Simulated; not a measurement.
# From contact to tunnelling in a linear Fe chain

Aim: how does the conductance of a linear Fe chain fall as one bond is opened?

Calculated with an electronic-structure code; DFT PBE, plane waves, PAW; relaxation of a chain's period, in the first sound run; inputs show where later runs differ.

**1. The starting structure**

The cell holds 1 atom: 1 Fe. Its edges and angles: a = 7.500 Å, b = 7.500 Å, c = 2.455 Å, α = 90.0°, β = 90.0°, γ = 90.0°. Vacuum lies along a and b. The structure's axis is c.

**2. The relaxed wire**

Band widths follow the bond lengths, so the chain is relaxed first. The atoms and the third cell vector are free; the box across stays fixed as vacuum. Moments are seeded so that a magnetic state can form if it lies lower. A Fermi-Dirac smearing is set since the result may be a metal. The pressure printed is a third of the stress's trace over the whole box, vacuum included; only the stress along the axis is relaxed.

The input, input.yaml:

```yaml
crystal:
  lattice:
    - [7.5, 0.0, 0.0]
    - [0.0, 7.5, 0.0]
    - [0.0, 0.0, 2.4552]
  atoms:
    - { symbol: Fe, position: [0.5, 0.5, 0.0], spin: 3.0 }
magnetization:
  spin_polarized: true
kpoints:
  mp_grid: { grid: [1, 1, 33] }
scf:
  occupations: { method: fermi_dirac, width: 0.05 }
hamiltonian:
  xc: pbe
relax:
  cell: { fix: [a, b, alpha, beta, gamma] }
  max_steps: 60
```

Command:

```bash
$ dft run input.yaml --threads 4 --pin off --max-ram 8192MiB --backend cpu --events-out ev --progress --plain --runs-dir out
```

Numbers of over 12 decimals in the logs are rounded to 6 here.

Log:

```text
Engine: dft, aarch64-unknown-linux-gnu
Pseudopotentials: kind: paw
Pseudopotential: Fe, paw, valence charge 16, recommended cutoff 420 eV (normal), Fe.paw
Functional definition: PBE
  parameter kappa = 0.804
  parameter beta = 0.066725
  exchange = pbe_x(kappa = kappa, mu = beta*pi^2/3)
  correlation = pbe_c(beta = beta)
Crystal: 1 atoms, lattice volume = 138.105 Å³
Basis set: ecut = 420 eV, 2681 PW (Γ), exchange–correlation on 108×108×36 points (8 copies of the dense FFT grid, shifted against one another)
Bands: 14, of which v1, the nominal top of the filled ones, is band 8 counted from 1 (7 counted from 0)
Symmetry: 16 space group operations
Space group: P4/mmm (ITA 123), of the structure as read, at distance tolerance 5.2e-5 Å
Magnetic group: BNS 123.339 (UNI 999), of the structure as read, at distance tolerance 5.2e-5 Å
k-points: 17 of 33
Non-local potential: Fe, projectors of the file, l = 0: 3, l = 1: 2, l = 2: 3, l = 3: 1
PAW form: soft (Blöchl's): semilocal exchange-correlation on the pseudo side does not see the compensation charge
PAW one-centre angular grid: Fe, 590 points (default); XC on 64 Gauss nodes
Initial density: superposition of atomic densities (neutral atoms: chi_scale 0, normalization atom)
Starting moments: Σ|m| = 3 μB on 1 of 1 site
Initial wavefunctions: pseudopotential atomic-orbital guess
Functional: x = pbe(κ = 0.804, μ = 0.219515), c = pbe(β = 0.066725)
SCF iter   1: F=—  HF=-4476.457080 eV  |F-HF|=—  |Δ(HF+E_count)|=         —  Δρ=2.84e-2 (↑2.84e-2 ↓1.73e-2)  dr2=1.28e0  dr2_m=4.54e-1  M=3.444 μB ∫|m|=3.450 μB  β_m=0.30  ethr=3.10e-3  ⟨swp⟩=5.3  Hψ=2705  notcnv=0
Mixer restart at iter 1: flushing history
preconditioner: auto → LDOS  [metal: Δε(μ)=0.018 eV  Ē_g=5.760 eV  σ=0.050 eV  W_gap=0.09  n_scr=20 (ndim 8)  ℏωp=8.9 eV  f_vac=0.670  D(μ)=4.97/eV (n_scr^D=28)]
spin=Collinear: LDOS preconditioning applied to the charge; magnetization (m = ρ↑ − ρ↓) channel mixes plain (no charge-response kernel on spin).
SCF iter   2: F=—  HF=-4476.757394 eV  |F-HF|=—  |Δ(HF+E_count)|=   3.00e-1  Δρ=1.62e-2 (↑1.62e-2 ↓1.42e-2)  dr2=4.07e-1  dr2_m=2.33e-1  M=3.473 μB ∫|m|=3.481 μB  β_m=0.55  ethr=3.10e-3  ⟨swp⟩=2.6  Hψ=1076  notcnv=0  defer=6
SCF iter   3: F=—  HF=-4477.140730 eV  |F-HF|=—  |Δ(HF+E_count)|=   3.83e-1  Δρ=3.51e-3 (↑3.51e-3 ↓3.42e-3)  dr2=1.80e-2  dr2_m=9.13e-3  M=3.412 μB ∫|m|=3.432 μB  β_m=0.58  ethr=2.54e-3  ⟨swp⟩=3.1  Hψ=886  notcnv=0  defer=6
SCF iter   4: F=—  HF=-4477.184567 eV  |F-HF|=—  |Δ(HF+E_count)|=         —  Δρ=2.33e-3 (↑1.04e-3 ↓2.33e-3)  dr2=2.62e-3  dr2_m=2.05e-3  M=3.401 μB ∫|m|=3.425 μB  β_m=0.58  ethr=1.12e-4  ⟨swp⟩=3.0  Hψ=1066  notcnv=0  defer=6
Mixer restart at iter 4: flushing history
SCF iter   5: F=—  HF=-4477.191094 eV  |F-HF|=—  |Δ(HF+E_count)|=   6.53e-3  Δρ=1.54e-3 (↑4.80e-4 ↓1.54e-3)  dr2=7.45e-4  dr2_m=9.26e-4  M=3.396 μB ∫|m|=3.420 μB  β_m=0.79  ethr=1.64e-5  ⟨swp⟩=2.1  Hψ=819  notcnv=0  defer=6
SCF iter   6: F=—  HF=-4477.194586 eV  |F-HF|=—  |Δ(HF+E_count)|=   3.49e-3  Δρ=5.18e-4 (↑3.47e-4 ↓5.18e-4)  dr2=2.59e-4  dr2_m=9.40e-5  M=3.395 μB ∫|m|=3.418 μB  β_m=0.79  ethr=4.65e-6  ⟨swp⟩=2.1  Hψ=949  notcnv=0  defer=6
SCF iter   7: F=—  HF=-4477.194666 eV  |F-HF|=—  |Δ(HF+E_count)|=   8.01e-5  Δρ=3.05e-4 (↑1.60e-4 ↓3.05e-4)  dr2=9.61e-5  dr2_m=3.35e-5  M=3.395 μB ∫|m|=3.418 μB  β_m=0.90  ethr=1.62e-6  ⟨swp⟩=2.0  Hψ=911  notcnv=0  defer=6
SCF iter   8: F=—  HF=-4477.194678 eV  |F-HF|=—  |Δ(HF+E_count)|=   1.16e-5  Δρ=1.33e-4 (↑6.12e-5 ↓1.33e-4)  dr2=6.01e-6  dr2_m=9.58e-6  M=3.395 μB ∫|m|=3.418 μB  β_m=0.82  ethr=6.01e-7  ⟨swp⟩=2.0  Hψ=786  notcnv=0  defer=6
SCF iter   9: F=—  HF=-4477.194698 eV  |F-HF|=—  |Δ(HF+E_count)|=   1.97e-5  Δρ=9.26e-5 (↑1.59e-5 ↓9.26e-5)  dr2=1.94e-6  dr2_m=3.29e-6  M=3.395 μB ∫|m|=3.418 μB  β_m=0.91  ethr=3.76e-8  ⟨swp⟩=2.1  Hψ=845  notcnv=0  defer=6
SCF iter  10: F=—  HF=-4477.194706 eV  |F-HF|=—  |Δ(HF+E_count)|=   8.05e-6  Δρ=2.65e-5 (↑7.43e-6 ↓2.65e-5)  dr2=4.98e-7  dr2_m=2.01e-7  M=3.395 μB ∫|m|=3.418 μB  β_m=0.96  ethr=1.21e-8  ⟨swp⟩=2.0  Hψ=893  notcnv=0  defer=6
SCF iter  11: F=—  HF=-4477.194706 eV  |F-HF|=—  |Δ(HF+E_count)|=   5.81e-7  Δρ=3.88e-6 (↑2.05e-6 ↓3.88e-6)  dr2=7.30e-9  dr2_m=7.29e-9  M=3.395 μB ∫|m|=3.418 μB  β_m=0.97  ethr=3.11e-9  ⟨swp⟩=2.0  Hψ=770  notcnv=0  defer=6
SCF iter  12: F=-4477.194706 eV  HF=-4477.194706 eV  |F-HF|=8.02e-9  |Δ(HF+E_count)|=   2.81e-9  Δρ=1.85e-6 (↑1.79e-6 ↓1.85e-6)  dr2=9.93e-9  dr2_m=7.83e-10  M=3.395 μB ∫|m|=3.418 μB  ethr=4.57e-11  ⟨swp⟩=1.6  Hψ=1425  notcnv=0
SCF 1 converged in 12 iterations: F = -4477.194706 eV  dr2 = 9.93e-9
  greatest PAW one-centre occupation: 1.004 electrons in one spin orbital (limit 2), on the Fe atom at site 0 (counted from 0), in its partial waves of l = 1
relax step   1: F+E_penalty+E_count = -4477.19470630 eV  Δ(F+E_penalty+E_count) = +0.000e0 eV  max|allowed force component| = 0.000e0 eV/Å  Δτ_max = 0.0000 Å  P = -0.889 GPa  Ω = 138.105 Å³  fix = [a, b, alpha, beta, gamma]  reactions: a -0.180, b -0.180 GPa  (12 SCF iters, dr2 threshold 1.00e-7 eV, accepted)
Crystal: 1 atoms, lattice volume = 134.192 Å³
Basis set: ecut = 420 eV, 2615 PW (Γ), exchange–correlation on 108×108×36 points (8 copies of the dense FFT grid, shifted against one another)
Initial density: handed on by an earlier stage of this run
Starting moments: Σ|m| = 3 μB on 1 of 1 site; this step starts from the density that it was given
Initial wavefunctions: those handed on with the density
iter 1 solved again at ethr=3.14e-5 eV; its pass at ethr=3.10e-3 eV (dr2=5.02e-3 eV) is discarded
SCF iter   1: F=—  HF=-4477.242181 eV  |F-HF|=—  |Δ(HF+E_count)|=         —  Δρ=1.99e-3 (↑9.89e-4 ↓1.99e-3)  dr2=5.90e-3  dr2_m=7.88e-4  M=3.393 μB ∫|m|=3.413 μB  β_m=0.30  ethr=3.14e-5  ⟨swp⟩=2.2  Hψ=3172  notcnv=0
preconditioner: auto → LDOS  [metal: Δε(μ)=0.047 eV  Ē_g=5.840 eV  σ=0.050 eV  W_gap=0.23  n_scr=20 (ndim 8)  ℏωp=9.1 eV  f_vac=0.699  D(μ)=2.36/eV (n_scr^D=12)]
spin=Collinear: LDOS preconditioning applied to the charge; magnetization (m = ρ↑ − ρ↓) channel mixes plain (no charge-response kernel on spin).
SCF iter   2: F=—  HF=-4477.241359 eV  |F-HF|=—  |Δ(HF+E_count)|=   8.23e-4  Δρ=1.30e-3 (↑4.64e-4 ↓1.30e-3)  dr2=1.94e-3  dr2_m=4.04e-4  M=3.393 μB ∫|m|=3.412 μB  β_m=0.53  ethr=3.14e-5  ⟨swp⟩=2.0  Hψ=618  notcnv=0
SCF iter   3: F=—  HF=-4477.241576 eV  |F-HF|=—  |Δ(HF+E_count)|=   2.18e-4  Δρ=2.50e-4 (↑1.94e-4 ↓2.50e-4)  dr2=7.42e-5  dr2_m=3.32e-5  M=3.392 μB ∫|m|=3.411 μB  β_m=0.53  ethr=1.21e-5  ⟨swp⟩=2.2  Hψ=736  notcnv=0
[...]
SCF iter   3: F=—  HF=-4477.272490 eV  |F-HF|=—  |Δ(HF+E_count)|=   5.80e-3  Δρ=1.00e-3 (↑1.00e-3 ↓5.81e-4)  dr2=2.47e-4  dr2_m=6.39e-4  M=3.329 μB ∫|m|=3.346 μB  β_m=0.71  ethr=1.46e-5  ⟨swp⟩=2.2  Hψ=887  notcnv=0
SCF iter   4: F=—  HF=-4477.273074 eV  |F-HF|=—  |Δ(HF+E_count)|=   5.84e-4  Δρ=5.22e-4 (↑1.75e-4 ↓5.22e-4)  dr2=1.75e-4  dr2_m=1.14e-4  M=3.314 μB ∫|m|=3.331 μB  β_m=0.85  ethr=1.55e-6  ⟨swp⟩=2.1  Hψ=946  notcnv=0
SCF iter   5: F=—  HF=-4477.273131 eV  |F-HF|=—  |Δ(HF+E_count)|=   5.65e-5  Δρ=5.52e-5 (↑2.38e-5 ↓5.52e-5)  dr2=9.93e-7  dr2_m=1.55e-6  M=3.311 μB ∫|m|=3.328 μB  β_m=0.93  ethr=1.10e-6  ⟨swp⟩=2.8  Hψ=921  notcnv=0
SCF iter   6: F=—  HF=-4477.273135 eV  |F-HF|=—  |Δ(HF+E_count)|=   4.12e-6  Δρ=2.34e-5 (↑2.31e-5 ↓2.34e-5)  dr2=6.08e-7  dr2_m=4.07e-7  M=3.311 μB ∫|m|=3.328 μB  β_m=0.94  ethr=6.21e-9  ⟨swp⟩=2.4  Hψ=974  notcnv=0
SCF iter   7: F=—  HF=-4477.273135 eV  |F-HF|=—  |Δ(HF+E_count)|=   4.04e-7  Δρ=1.13e-5 (↑2.66e-6 ↓1.13e-5)  dr2=1.14e-7  dr2_m=3.42e-8  M=3.310 μB ∫|m|=3.328 μB  β_m=0.97  ethr=3.80e-9  ⟨swp⟩=2.9  Hψ=825  notcnv=0
SCF iter   8: F=—  HF=-4477.273135 eV  |F-HF|=—  |Δ(HF+E_count)|=   3.71e-8  Δρ=1.07e-6 (↑1.07e-6 ↓5.42e-7)  dr2=2.34e-9  dr2_m=4.10e-10  M=3.310 μB ∫|m|=3.328 μB  β_m=0.94  ethr=7.10e-10  ⟨swp⟩=3.0  Hψ=812  notcnv=0
SCF iter   9: F=-4477.273135 eV  HF=-4477.273135 eV  |F-HF|=2.91e-11  |Δ(HF+E_count)|=   1.01e-9  Δρ=6.67e-7 (↑1.54e-7 ↓6.67e-7)  dr2=1.91e-10  dr2_m=1.27e-10  M=3.310 μB ∫|m|=3.328 μB  ethr=1.46e-11  ⟨swp⟩=1.9  Hψ=1466  notcnv=0
SCF 3 converged in 9 iterations: F = -4477.273135 eV  dr2 = 1.91e-10
  greatest PAW one-centre occupation: 1.005 electrons in one spin orbital (limit 2), on the Fe atom at site 0 (counted from 0), in its partial waves of l = 1
relax step   3: F+E_penalty+E_count = -4477.27313533 eV  Δ(F+E_penalty+E_count) = -3.144e-2 eV  max|allowed force component| = 0.000e0 eV/Å  Δτ_max = 0.0000 Å  P = -0.107 GPa  Ω = 127.460 Å³  energy of the carried Pulay correction = +5.786e-4 eV  fix = [a, b, alpha, beta, gamma]  reactions: a -0.184, b -0.184 GPa  (9 SCF iters, dr2 threshold 1.00e-7 eV, accepted)
Basis set: ecut = 420 eV, 2511 PW (Γ), exchange–correlation on 108×108×32 points (8 copies of the dense FFT grid, shifted against one another)
Initial wavefunctions: pseudopotential atomic-orbital guess (no wavefunctions were taken with the density)
iter 1 solved again at ethr=1.02e-7 eV; its pass at ethr=3.10e-3 eV (dr2=1.64e-5 eV) is discarded
SCF iter   1: F=—  HF=-4477.272479 eV  |F-HF|=—  |Δ(HF+E_count)|=         —  Δρ=7.12e-5 (↑4.36e-5 ↓7.12e-5)  dr2=9.31e-6  dr2_m=4.98e-7  M=3.311 μB ∫|m|=3.329 μB  β_m=0.65  ethr=1.02e-7  ⟨swp⟩=3.1  Hψ=3971  notcnv=0
preconditioner: auto → LDOS  [metal: Δε(μ)=0.044 eV  Ē_g=6.062 eV  σ=0.050 eV  W_gap=0.21  n_scr=8 (ndim 8)  ℏωp=9.3 eV  f_vac=0.704  D(μ)=2.16/eV (n_scr^D=12)]
spin=Collinear: LDOS preconditioning applied to the charge; magnetization (m = ρ↑ − ρ↓) channel mixes plain (no charge-response kernel on spin).
SCF iter   2: F=—  HF=-4477.272480 eV  |F-HF|=—  |Δ(HF+E_count)|=   1.14e-6  Δρ=5.35e-5 (↑5.35e-5 ↓2.89e-5)  dr2=6.53e-6  dr2_m=2.31e-7  M=3.311 μB ∫|m|=3.328 μB  β_m=0.58  ethr=5.82e-8  ⟨swp⟩=2.0  Hψ=784  notcnv=0
SCF iter   3: F=—  HF=-4477.272479 eV  |F-HF|=—  |Δ(HF+E_count)|=   1.57e-6  Δρ=1.57e-5 (↑1.57e-5 ↓1.41e-5)  dr2=3.44e-7  dr2_m=1.58e-7  M=3.310 μB ∫|m|=3.328 μB  β_m=0.63  ethr=4.08e-8  ⟨swp⟩=2.0  Hψ=591  notcnv=0
SCF iter   4: F=—  HF=-4477.272479 eV  |F-HF|=—  |Δ(HF+E_count)|=   5.51e-8  Δρ=1.30e-5 (↑1.30e-5 ↓3.76e-6)  dr2=2.63e-7  dr2_m=4.36e-8  M=3.310 μB ∫|m|=3.328 μB  β_m=0.69  ethr=2.15e-9  ⟨swp⟩=2.1  Hψ=895  notcnv=0
SCF iter   5: F=—  HF=-4477.272479 eV  |F-HF|=—  |Δ(HF+E_count)|=   1.29e-8  Δρ=2.02e-6 (↑2.02e-6 ↓1.49e-6)  dr2=1.99e-9  dr2_m=2.99e-9  M=3.310 μB ∫|m|=3.328 μB  β_m=0.84  ethr=1.65e-9  ⟨swp⟩=2.0  Hψ=681  notcnv=0
SCF iter   6: F=—  HF=-4477.272479 eV  |F-HF|=—  |Δ(HF+E_count)|=   1.29e-8  Δρ=1.32e-6 (↑1.32e-6 ↓6.90e-7)  dr2=8.69e-10  dr2_m=8.61e-10  M=3.310 μB ∫|m|=3.328 μB  β_m=0.92  ethr=1.24e-11  ⟨swp⟩=2.9  Hψ=845  notcnv=0
SCF iter   7: F=—  HF=-4477.272479 eV  |F-HF|=—  |Δ(HF+E_count)|=   9.92e-9  Δρ=3.57e-7 (↑5.89e-8 ↓3.57e-7)  dr2=4.67e-11  dr2_m=4.13e-11  M=3.310 μB ∫|m|=3.328 μB  β_m=0.96  ethr=5.43e-12  ⟨swp⟩=2.6  Hψ=704  notcnv=0
SCF iter   8: F=—  HF=-4477.272479 eV  |F-HF|=—  |Δ(HF+E_count)|=  4.22e-10  Δρ=9.86e-8 (↑9.86e-8 ↓9.77e-8)  dr2=4.82e-12  dr2_m=9.09e-12  M=3.310 μB ∫|m|=3.328 μB  β_m=0.98  ethr=1.00e-12  ⟨swp⟩=2.7  Hψ=733  notcnv=0
SCF iter   9: F=-4477.272479 eV  HF=-4477.272479 eV  |F-HF|=4.00e-11  |Δ(HF+E_count)|=  9.09e-13  Δρ=2.99e-8 (↑2.31e-8 ↓2.99e-8)  dr2=1.81e-13  dr2_m=7.45e-13  M=3.310 μB ∫|m|=3.328 μB  ethr=1.00e-12  ⟨swp⟩=3.8  Hψ=1818  notcnv=0
SCF 4 converged in 9 iterations: F = -4477.272479 eV  dr2 = 1.81e-13
relax step   4: F+E_penalty+E_count = -4477.27247853 eV  Δ(F+E_penalty+E_count) = +6.568e-4 eV  max|allowed force component| = 0.000e0 eV/Å  Δτ_max = 0.0000 Å  P = -0.105 GPa  Ω = 127.460 Å³  fix = [a, b, alpha, beta, gamma]  reactions: a -0.182, b -0.182 GPa  stress off target by 5.00e-2 GPa on what of the cell is left free  SCF on the basis re-selected at this cell (its energy is not comparable with the rows above)  (9 SCF iters)
basis re-selected at this cell: Δ(F+E_penalty+E_count) = +6.568e-4 eV, ΔP = +0.002 GPa vs the last step (what re-selecting the basis moved, of the pressure what is left beyond the Pulay correction that the steps carried, after the strain that the cell walked since its last selection, with what the two solves' SCF thresholds leave and, on support functions, any second-order correction that the steps lacked; it is no measure of the basis error at this ecutwfc). The dense FFT grid was sized anew with the basis: this SCF ran on 54×54×16 points, the steps before it on 54×54×18, so part of this shift can come from that change (see relax.cell in the input reference). [rest of the remark cut]
SCF converged after 9 iterations
Magnetization: 3.3103 μB (9.6551 up, 6.3449 down)
Absolute magnetization: 3.3277 μB (∫|ρ↑−ρ↓|, with the PAW one-centre terms)
Spin contamination: 0.0208 ħ² per cell (⟨S²⟩ above its minimum at these occupations)
Per-site moments (μB) at R_I (Å): [(2.954997, 0.934704)]
Free energy (F): -4477.272479 eV
Harris-Foulkes:  -4477.272479 eV  (|F-HF|=4.00e-11)
Internal energy: -4477.254430 eV  (E = F + TS)
E sigma→0 (E₀):  -4477.263454 eV
Entropy (-TS):   -0.018048 eV (-18.048 meV/atom)
Fermi energy:    -1.857543 eV
--- Per-component energies (eV) ---
  E_band       = -539.028838
  E_kinetic    = 346.045517
  E_local      = -5727.297133  (includes V_loc(G=0)·N_el)
  E_nonlocal   = 229.297731
  E_hartree    = 2534.802610
  E_xc         = -112.884804
  E_vxc        = -144.895495  (∫ρ·V_xc dr)
  E_paw        = -1373.772042  (= ΣΔE_a)
  E_vpaw       = -311.785520  (= ΣTr[D̂ρ^β])
  E_aug_tail   = 0.000827  (compensation charges beyond the density's cutoff)
  E_ewald      = -373.447136
  E_smearing   = -0.018048  (= −TS)
  E_closure    = 0.000000  (closes the sum)
  Σ components = -4477.272479   (vs F -4477.272479, Δ=0.00e0)
--- Forces (eV/Å), atoms counted from 1 ---
  atom   1  Fe     0.00000000     0.00000000     0.00000000
  max |Σ_I F_I| component: 2.27e-28 eV/Å
--- Stress (GPa, compression-positive) ---
       -0.181882       0.000000       0.000000
        0.000000      -0.181882       0.000000
        0.000000       0.000000       0.049961
  P = ⅓ Tr σ = -0.1046 GPa (-1.046 kbar)
--- Relaxed structure (3 steps of the walk, 3 accepted, 1 SCFs on fresh bases) ---
  F+E_penalty+E_count = -4477.27247853 eV   max|allowed force component| = 0.000e0 eV/Å   (the final SCF, on the basis selected at the relaxed cell)
  cell:  # Å, volume = 127.4597 Å³
    - [7.5, 0.0, 0.0]
    - [0.0, 7.5, 0.0]
    - [0.0, 0.0, 2.265950]
  atoms:
    - { symbol: Fe, position: [0.5, 0.5, 0.0] }
```

Run time: 4.8 s. Hardware: 4 threads of Arm Neoverse V2, shared host; peak memory 0.4 GiB; 16 s of CPU time.

The steps of the relaxation:

```tsv
step	energy less that of the first step (eV)	largest force component (eV/Å)	pressure (GPa)	volume (Å³)
1	0.0000	0.0000	-0.89	138.10
2	-0.0470	0.0000	-0.62	134.19
3	-0.0784	0.0000	-0.11	127.46
4*	-0.0778	0.0000	-0.10	127.46
```

Relaxation steps marked * repeat the geometry before them on a plane-wave basis chosen anew for their cell, so energy and pressure can jump there.

```tsv
cell as run	before	after	change
c (Å)	2.455	2.266	-7.7 %
```

Final coordinates:

```xyz
1
Lattice="7.5000 0.0000 0.0000 0.0000 7.5000 0.0000 0.0000 0.0000 2.2659" Properties=species:S:1:pos:R:3
Fe    3.7500    3.7500    0.0000
```

Numbers from this step:

- energy at zero smearing: -4477.2635 eV
- total moment: 3.310 μB
- absolute moment: 3.328 μB
- cell length along the wire: 2.266 Å

Site moment by atom:

```tsv
atom	site moment (μB)
Fe1	2.95
```

The cell's length comes to 2.266 Å with an absolute moment of 3.33 μB a cell.

[end of part 1 of 5]

[Logs are printed without paths, hosts, clocks, repeated set-up lines and the standing remarks that a program may print on its own settings, such as how far it seeks lower states.]

[Hosts, paths, dates, database ids (printed as entryN), source tags and the programs' standing remarks are cut or masked in the printed files.]
